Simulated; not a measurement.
Entries from a set of simulations; values are calculated unless marked as measured.

KCl (Fm-3m):S_Cl (−1), local modes and isotope shifts. The cell holds 64 atoms: 32 K, 31 Cl and 1 S. Its edges and angles: a = 12.757 Å, b = 12.757 Å, c = 12.757 Å, α = 90.0°, β = 90.0°, γ = 90.0°. It derives from KCl (space group Fm-3m). Nearest the centre at fractional (0.250, 0.500, 0.500): S31 at 0.00 Å, K27 at 3.04 Å, K25 at 3.04 Å, K12 at 3.05 Å, K28 at 3.05 Å, K57 at 3.05 Å, K19 at 3.05 Å, Cl16 at 4.59 Å. The cell carries charge −1. The calculation used plane-wave PAW DFT, PBE; finite-displacement force constants among the atoms nearest to a defect, the others at rest; PAW set soft_1, with cutoff 420 eV, 1×1×1 k-mesh, smearing width 0.01 eV, host energy dense -1310.61 eV/atom, host miss at planned k 0.00363978 eV/atom, planned k 1x1x1 Gamma-centred, sites displaced 7, PAW set soft 1, cell from the host's, relaxed in a run of its own. The atoms displaced is 7. The highest modes are 195 (3 modes), 149, 122 (2 modes), 112 (3 modes) cm⁻¹ and the highest mode lies on are S31, share 0.76. It took 1 run, 13 min in all on 4 threads of Arm Neoverse V1, shared host (the runs of this entry). The highest mode among the displaced atoms lies at 195 cm⁻¹, with a share of 0.76 on S31. No mode lies more than 3 % above the host's highest zone-centre mode (197 cm⁻¹, from a linear-response run of the host's unit cell, which may be at another functional or a lower cutoff, so it is good to some per cent); those near or below it would mix with host modes that the held atoms shut out, so they aren't local modes for certain. The cell carries charge −1 in a uniform background. One k-point samples the zone, so gaps and level spacings can miss the band edges. Limits: harmonic modes at zero temperature, the far atoms held, one cell of 64 atoms sampled at the zone centre, and PBE's own bond lengths, which move frequencies by a few per cent.

[Hosts, paths, dates, database ids (printed as entryN), source tags and the programs' standing remarks are cut or masked in the printed files.]
